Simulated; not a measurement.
# Quasiparticle gap of MgI2/MgI2 (1T bilayer), part 2 of 2

Wanted: the gap of MgI2/MgI2 (1T bilayer) with a many-body correction, and the time that it takes.

PBE, then G0W0 on it, plane waves, PAW. Known limits of the many-body steps: finite bands, screening cutoff and k mesh; no spin-orbit coupling in G0W0.

So far. Step 3 (Bands along the symmetry lines): Over mesh and path the gap is 3.524 eV, from k = Γ to k = (0.500, 0.000, 0.000). The least direct gap found is 3.951 eV, at k = Γ. The program's warnings for this run: xc potential rough in thin density.

### Step 4. The quasiparticle correction

G0W0 replaces the xc potential by a self-energy built once from the orbitals of the start. Levels are corrected in the window of bands that the input names, at points of the mesh.

This step: G0W0 on PBE, plane waves, PAW.

The input, input.yaml:

```yaml
crystal:
  lattice:
    - [4.1273425794, 0.0, 0.0]
    - [-2.0636712897, 3.5743835239, 0.0]
    - [0.0, 0.0, 44.9]
  atoms:
    - { symbol: Mg, position: [0.0, 0.0, 0.4164287295] }
    - { symbol: I, position: [0.3333333333, 0.6666666667, 0.4538628034] }
    - { symbol: I, position: [0.6666666667, 0.3333333333, 0.3789632776] }
    - { symbol: Mg, position: [0.0, 0.0, 0.5835712705] }
    - { symbol: I, position: [0.6666666667, 0.3333333333, 0.6210367224] }
    - { symbol: I, position: [0.3333333333, 0.6666666667, 0.5461371966] }
  periodic: [true, true, false]
kpoints:
  mp_grid: { grid: [3, 3, 1] }
hamiltonian:
  xc: pbe
scf:
  occupations: { method: fixed }
  convergence: { dr2_threshold: 1.0e-10 }
gw:
  n_empty_bands: 976
  ecut_chi: 75.0
  qp_bands: [v2, c2]
  qp_kpoints: band_edges
  screening: { model: contour_deformation }
```

Launch:

```sh
$ dft run input.yaml --threads 4 --pin off --max-ram 17510MiB --backend cpu --events-out ev --progress --plain --runs-dir out
```

Numbers of over 12 decimals in the logs are rounded to 6 here.

What it wrote:

```text
[...]
Crystal: 6 atoms, lattice volume = 662.396 Å³
Basis set: ecut = 420 eV, 12787 PW (Γ)
Bands: 53, of which v1, the nominal top of the filled ones, is band 44 counted from 1 (43 counted from 0)
Symmetry: 12 space group operations
[...]
k-points: 3 of 9 (time reversal used)
[...]
SCF iter   1: F=—  HF=-33905.295247 eV  |F-HF|=—  |Δ(HF+E_count)|=         —  Δρ=5.16e-4  dr2=3.76e-3  ethr=1.77e-3  ⟨swp⟩=8.3  Hψ=744  notcnv=0  defer=21
[...]
SCF iter  10: F=-33905.293042 eV  HF=-33905.293042 eV  |F-HF|=4.37e-11  |Δ(HF+E_count)|=  7.20e-10  Δρ=4.39e-8  dr2=1.12e-11  ethr=1.00e-12  ⟨swp⟩=37.3  Hψ=1202  notcnv=0
SCF 1 converged in 10 iterations: F = -33905.293042 eV  dr2 = 1.12e-11
[...]
G₀W₀ screening: q 1/3
[... further progress lines ...]
[...]
SCF converged after 10 iterations
Free energy (F): -33905.293042 eV
[...]
Internal energy: -33905.293042 eV  (E = F + TS)
E sigma→0 (E₀):  -33905.293042 eV
Fermi energy:    -6.294357 eV
[...]
--- Band table (eV) ---
  k-point 0: bands = [... 40 lower, -6.3279, -6.3279, -6.2944, -6.2944, -2.3567, -1.9685 (-1.9685°), -1.4101 (-1.4101°), -1.3215 (-1.3215°), ... 5 higher]
  k-point 1: bands = [... 40 lower, -7.1270, -6.7380, -6.6845, -6.6416, -2.3107, -2.1706, -1.0051, -0.6616 (-0.6616°), ... 5 higher]
  k-point 2: bands = [... 40 lower, -7.4083, -7.1643, -7.1125, -6.8762, -2.0515, -1.7869, -0.2922, -0.1381, ... 5 higher]
  ° read free of the cell's end (the report's vacuum.weakly_bound_levels)
--- G₀W₀: contour deformation, 6 samples at zero and on the imaginary axis and 1 off it, 9 q-points, 976 empty bands' worth ---
  eigenvalues of the whole cell's RPA ε∞ on this k-mesh (on a slab, of 1 + 4πα/V) = 1.2233, 2.2766, 2.2766; static W/v taken at q = 0 is 0.516623
  bands read: the sum over 1020 bands ends inside a degenerate multiplet in 1 slot, whose members it reads at an even weight; the widest, k=0: bands 1020 to 1021 (counted from 1) at 1/2 each
  gw.qp_kpoints: band_edges: 3 of 3 stored k-points solved, in 1 pass; an edge of the gap read off the rows below is read off those points alone
    ik  band        ε_KS         Σx   Σc(E_QP)       V_xc       Z   E_QP_lin       E_QP  E_QP is
     0    43     -6.2944   -17.9488     1.7507   -15.0760  0.7867    -7.4364    -7.4164  root
     0    44     -6.2944   -17.9488     1.7507   -15.0760  0.7867    -7.4364    -7.4164  root
     0    45     -2.3567    -6.5158    -3.3412   -10.5067  0.8197    -1.7016    -1.7070  root
     0    46     -1.9685    -6.7251    -3.4404   -10.9442  0.8147    -1.1813    -1.1898  root
     1    43     -6.6845   -17.5542     1.8165   -14.5790  0.7837    -7.8658    -7.8431  root
     1    44     -6.6416   -17.6037     1.8030   -14.6555  0.7843    -7.8086    -7.7867  root
     1    45     -2.3107    -6.2779    -3.4316   -10.4130  0.8074    -1.6005    -1.6071  root
     1    46     -2.1706    -6.3845    -3.5017   -10.6313  0.8051    -1.4178    -1.4255  root
     2    43     -7.1125   -17.0109     1.8322   -13.9895  0.7817    -8.3267    -8.3016  root
     2    44     -6.8762   -17.1687     1.7578   -14.3125  0.7851    -7.9941    -7.9745  root
     2    45     -2.0515    -6.6012    -3.3508   -10.6491  0.8072    -1.3478    -1.3543  root
     2    46     -1.7869    -7.1485    -3.4558   -11.3956  0.8025    -0.9866    -0.9955  root
```

Run time: 12 min. Hardware: 4 threads of Arm Neoverse V1, shared host; peak memory 13 GiB; 48 min of CPU time.

This step gave:

| Property | Result |
| --- | --- |
| bands summed | 1020 |
| plane waves in the screening matrix | 933 |
| q-points in the mesh | 9 |
| G0W0 gap over the corrected points | 5.709 eV |
| k of the valence top | 0, 0, 0 |
| k of the conduction bottom | 0, 0, 0 |
| starting gap on the mesh | 3.938 eV |
| Z at the valence top | 0.7867 |
| Z at the conduction bottom | 0.8197 |
| least direct G0W0 gap over the corrected points | 5.709 eV |

Over all 3 irreducible mesh points the G0W0 gap is 5.709 eV, direct, at k = Γ. The PBE gap of this run on the mesh is 3.938 eV. The two states that bound the G0W0 gap lie that far apart at the start, so the correction of the gap is 5.709 − 3.938 = +1.771 eV. The start of this run differs from the step before in mesh (6×6×1 and 3×3×1).

Labels follow the order of the start: v1 is the top filled band, c1 the lowest empty one; levels that stay degenerate share a row, the window can cut a multiplet, doubted levels are not marked in this list, bands outside the window were not corrected, and the list may be a part of the corrected levels. The levels before and after the correction (eV, zero at the valence-band top of each column):

```
           conduction bottom  valence top
Kohn-Sham               3.94         0.00
     G0W0               5.71         0.00
```

```
             level  occupation  energy (eV)
Kohn-Sham  Γ v2-v1           2        0.000
Kohn-Sham     Γ c1           0        3.938
Kohn-Sham     Γ c2           0        4.326
     G0W0  Γ v2-v1           2        0.000
     G0W0     Γ c1           0        5.709
     G0W0     Γ c2           0        6.227
```

The parts of the quasiparticle energy for the two states that bound the G0W0 gap, in eV on the run's own scale (QP = start + Σx + Σc − Vxc, with Σc at the quasiparticle energy):

```
             edge  k  band   start       Σx      Σc      Vxc      Z      QP
      valence top  Γ    43  −6.294  −17.949   1.751  −15.076  0.787  −7.416
conduction bottom  Γ    45  −2.357   −6.516  −3.341  −10.507  0.820  −1.707
```

### Step 5. Spin-orbit coupling in PBE

This run has two-component orbitals with spin-orbit coupling.

This step: DFT, PBE with spin-orbit coupling, plane waves, PAW.

input.yaml, the sections that differ from step 4:

```yaml
kpoints:
  mp_grid: { grid: [6, 6, 1] }
  band_path:
    path: [[0.0, 0.0, 0.0], [0.5, 0.0, 0.0], [0.3333333333, 0.3333333333, 0.0]]
    npoints: 1
scf:
  occupations: { method: fixed }
  n_extra_bands: 12
magnetization:
  noncollinear: true
  spin_orbit: true
output:
  eigenvalues: true
  forces: true
  stress: true
# crystal, hamiltonian: as in step 4
# gw: removed
```

What it wrote:

```text
[...]
non-collinear run that drives no moment, with spin-orbit: no starting moment large enough to seed its density (crystal.atoms[].spin), no starting occupations that ask for one, no magnetisation constraint and no magnetic field, so the semilocal B_xc is pinned to zero
Crystal: 6 atoms, lattice volume = 662.396 Å³
Basis set: ecut = 420 eV, 12787 PW (Γ), exchange–correlation on 60×60×640 points (8 copies of the dense FFT grid, shifted against one another)
Bands: 100, of which v1, the nominal top of the filled ones, is band 88 counted from 1 (87 counted from 0)
Symmetry: 12 space group operations + 12 with time reversal
[...]
k-points: 7 of 36 (time reversal used)
Projection manifold: j_resolved (fully-relativistic pseudo-atomic orbitals)
[...]
SCF iter   1: F=—  HF=-33918.070361 eV  |F-HF|=—  |Δ(HF+E_count)|=         —  Δρ=9.27e-3  dr2=1.07e0  dr2_m=0.00e0 (ungated)  ethr=1.24e-3  |M|=0.00e0 ∫|m|=0.00e0 μB  |m|>n=0.0e0 m-floor=0.0e0 τ_xc=0.0e0  β_m=0.30  ⟨swp⟩=2.0  Hψ=3908  notcnv=0  defer=56
[...]
spin=Noncollinear: Resta preconditioning applied to the charge; magnetization (m_x, m_y, m_z) channels mix plain (no charge-response kernel on spin).
SCF iter   2: F=—  HF=-33917.867429 eV  |F-HF|=—  |Δ(HF+E_count)|=   2.03e-1  Δρ=6.29e-3  dr2=4.15e-1  dr2_m=0.00e0 (ungated)  ethr=1.21e-3  |M|=0.00e0 ∫|m|=0.00e0 μB  |m|>n=0.0e0 m-floor=0.0e0 τ_xc=0.0e0  β_m=0.55  ⟨swp⟩=3.1  Hψ=696  notcnv=0  defer=56
[...]
site 1: m = (+0.0000, +0.0000, +0.0000) μB, |m| = 0.0000 μB  (R = 1.20 Å)
  site 2: m = (+0.0000, +0.0000, +0.0000) μB, |m| = 0.0000 μB  (R = 1.20 Å)
  site 3: m = (+0.0000, +0.0000, +0.0000) μB, |m| = 0.0000 μB  (R = 1.20 Å)
  site 4: m = (+0.0000, +0.0000, +0.0000) μB, |m| = 0.0000 μB  (R = 1.20 Å)
  site 5: m = (+0.0000, +0.0000, +0.0000) μB, |m| = 0.0000 μB  (R = 1.20 Å)
Free energy (F): -33917.802820 eV
[...]
Internal energy: -33917.802820 eV  (E = F + TS)
E sigma→0 (E₀):  -33917.802820 eV
Fermi energy:    -5.960502 eV
[...]
--- Forces (eV/Å), atoms counted from 1 ---
  atom   1  Mg     0.00000000     0.00000000    -0.01786783
  atom   2  I     -0.00000000     0.00000000     0.02570235
  atom   3  I      0.00000000    -0.00000000    -0.10444887
  atom   4  Mg    -0.00000000     0.00000000     0.01786783
  atom   5  I      0.00000000    -0.00000000     0.10444887
  atom   6  I     -0.00000000     0.00000000    -0.02570235
  max |Σ_I F_I| component: 1.39e-17 eV/Å
--- 2D stress c σ (N/m, compression-positive) ---
        1.917321       0.000000       0.000000
       -0.000000       1.917321       0.000000
        0.000000       0.000000       0.000000
  P = ½ c Tr σ = 1.9173 N/m
--- Band table (eV; the first three rows and the last of 7) ---
  k-point 0: bands = [... 84 lower, -5.9962, -5.9962, -5.9605, -5.9605, -2.3631, -2.3631, -1.9749 (-1.9749°), -1.9749 (-1.9749°), ... 8 higher]
  k-point 1: bands = [... 84 lower, -6.2785, -6.2785, -6.2302, -6.2302, -1.6641 (-1.6640°), -1.6641 (-1.6640°), -1.4498 (-1.4498°), -1.4498 (-1.4498°), ... 8 higher]
  k-point 2: bands = [... 84 lower, -6.5247, -6.5247, -6.4194, -6.4194, -2.3129, -2.3129, -2.1738, -2.1738, ... 8 higher]
  k-point 6: bands = [... 84 lower, -7.0688, -7.0108, -6.9249, -6.7967, -2.0668, -2.0521, -1.8054, -1.7910, ... 8 higher]
  ° read free of the cell's end (the report's vacuum.weakly_bound_levels)
[key lines of the parts left out:]
SCF converged after 9 iterations
Magnetization: |M| = 0.0000 μB,  M = (+0.0000, +0.0000, +0.0000) μB
```

It took 87 s on 4 threads; peak memory 4.2 GiB; 5.7 min of CPU time.

This step gave:

- gap: 3.168 eV
- valence top at: Γ
- conduction bottom at: M
- least direct gap: 3.597 eV
- cell height: 44.90 Å
- thickness between outer atoms: 10.87 Å
- ionisation potential (top face): 5.960 eV
- electron affinity (top face): 2.792 eV

Over mesh and listed points the gap is 3.168 eV, from k = Γ to k = (0.500, 0.000, 0.000). The least direct gap found is 3.597 eV, at k = Γ. PBE+SOC against PBE: 3.168 − 3.524 = −0.356 eV, with the same mesh, set of files (read in its fully relativistic form for the spin-orbit run) and cutoff, and both edges at the same k points. The spin-orbit run sees mesh and listed points alone, so its gap is an upper bound: the coupling can move an edge off these points, the more so as this crystal has no centre of inversion, and the change over the zone, its sign included where it is small, is not known.

### Step 6. Side by side

Each gap is the least one over the points named; times are wall times on shared hosts, not benchmarks. A G0W0 time includes the run's own self-consistent start. Runs with listed points see these and the mesh alone, so an edge that moves elsewhere is missed. Rows marked * are further runs, not shown as steps, whose inputs differ from the G0W0 step on the same start in the columns given; solver thresholds can differ too.

```
    level   mesh       files, cutoff  bands summed, screening                         points  gap (eV)  valence top      conduction bottom  least direct gap (eV)     time
      PBE  6×6×1  soft_2 PAW, 420 eV                        -                  mesh and path     3.524            Γ  (0.500, 0.000, 0.000)                  3.951     22 s
  PBE+SOC  6×6×1  soft_2 PAW, 420 eV                        -         mesh and listed points     3.168            Γ  (0.500, 0.000, 0.000)                  3.597     87 s
G0W0@PBE*  3×3×1  soft_2 PAW, 420 eV               438, 41 eV  all 3 irreducible mesh points     5.509            Γ                      Γ                  5.509  2.1 min
 G0W0@PBE  3×3×1  soft_2 PAW, 420 eV              1020, 75 eV  all 3 irreducible mesh points     5.709            Γ                      Γ                  5.709   12 min
```

### Step 7. Results

- PBE gap over mesh and path: 3.524 eV, from k = Γ to k = (0.500, 0.000, 0.000)
- G0W0@PBE gap over all 3 irreducible mesh points: 5.709 eV, direct, at k = Γ
- PBE+SOC gap over mesh and listed points: 3.168 eV
- GW settings: 3×3×1 mesh, 976 empty bands, screening to 75 eV
- known limits: finite bands, screening cutoff and k mesh; no spin-orbit coupling in G0W0

What this shows: Over all 3 irreducible mesh points the G0W0 gap is 5.709 eV, direct, at k = Γ. The PBE gap of this run on the mesh is 3.938 eV. The two states that bound the G0W0 gap lie that far apart at the start, so the correction of the gap is 5.709 − 3.938 = +1.771 eV. The valence state moves by −7.416 − (−6.294) = −1.122 eV and the conduction state by −1.707 − (−2.357) = +0.650 eV, on the run's own scale; with 438 bands the edge states move by −0.779 and +0.792 eV, so the split between the edges depends on the bands and cutoff. Over mesh and path, PBE puts the conduction bottom at k = (0.500, 0.000, 0.000), where no G0W0 correction was computed. The G0W0 gap over the whole zone is therefore not known from this run; at its settings it can only be equal to or under the 5.709 eV found, and no correction is carried over from another point. For the start itself the gap is 3.524 eV over mesh and path and 3.938 eV on the mesh of the G0W0 run, in runs that differ in mesh (6×6×1 and 3×3×1). From 438 bands and 41 eV to 1020 bands and 75 eV the gap moves by 5.709 − 5.509 = +0.200 eV; bands and screening cutoff rise together, so their parts are not told apart. Two runs can't test a law of convergence, so the limit is not known. PBE+SOC against PBE: 3.168 − 3.524 = −0.356 eV, with the same mesh, set of files (read in its fully relativistic form for the spin-orbit run) and cutoff, and both edges at the same k points. The spin-orbit run sees mesh and listed points alone, so its gap is an upper bound: the coupling can move an edge off these points, the more so as this crystal has no centre of inversion, and the change over the zone, its sign included where it is small, is not known. What spin-orbit coupling does to the G0W0 levels was not computed, so no sum with the G0W0 gap is formed. The G0W0 runs are scalar-relativistic. No pair of G0W0 runs that differ in the mesh alone is shown (3×3×1 is a supercell whose nearest images lie 12 Å apart), so the error from the mesh is not known here. G0W0 is shown with one set of atomic data (soft_2 PAW), so the error from the files is not known here.

[Paths, hosts, dates, memory and timing lines, banners, echoed tables and standing remarks are left out of the program output.]

[Logs are printed without paths, hosts, clocks, repeated set-up lines and the standing remarks that a program may print on its own settings, such as how far it seeks lower states.]

[Runs of the session that timed out or met a known fault of the program may be left out.]

[Cells called generated may have been cut or substituted from an entry of the Crystallography Open Database or the Materials Project.]

[Hosts, paths, dates, database ids (printed as entryN), source tags and the programs' standing remarks are cut or masked in the printed files.]
